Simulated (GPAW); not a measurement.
Entries from a set of simulations; values are calculated unless marked as measured.

```
! title: NbGe2N4 monolayer: simulated STM images
! method: GPAW, PAW setups; slab in vacuum (and 1 further level or step)
! program: GPAW 26.7.0
! settings of one run: mode pw, cutoff 500 eV, PBE, k mesh (12, 12), fermi-dirac smearing, smearing width 0.05 eV, nbands 200, dipole on, probe 6.8 Å, height 3 Å, vac 9 Å, STM (-1, 1) V, collinear spin, starting moments 0 0 0 1 0 0 0 μB
! cost: 3 runs, 45 min in all on 1 thread of AMD EPYC 7R13 (Zen 3), shared host (the runs of this entry)
! notes: The images are of Tersoff-Hamann type: an s-wave tip, no tip-sample forces, heights closer than in a microscope. One magnetic start was tried; another order may lie lower. The layer’s cell and atoms come from the relaxation; spin-orbit coupling and temperature are left out.
! work function, upper and lower face: 5.659 and 5.679 eV
! dipole along the normal: 0.0025 e Å, near the numerical noise
! corrugation at -1 V: 0.452 Å
! corrugation at 1 V: 0.151 Å as printed, 0.11 Å or less without short-wave noise
CELL_PARAMETERS angstrom
3.04315 0.00000 0.00000
-1.52157 2.63544 0.00000
0.00000 0.00000 25.51460
ATOMIC_POSITIONS crystal
N 0.00000 0.00000 0.35274
Ge 0.33333 0.66667 0.37796
N 0.33333 0.66667 0.45203
Nb 0.00000 0.00000 0.50000
N 0.33333 0.66667 0.54797
Ge 0.33333 0.66667 0.62204
N 0.00000 0.00000 0.64726
```

[Logs are printed without paths, hosts, clocks, repeated set-up lines and the standing remarks that a program may print on its own settings, such as how far it seeks lower states.]

[Hosts, paths, dates, database ids (printed as entryN), source tags and the programs' standing remarks are cut or masked in the printed files.]
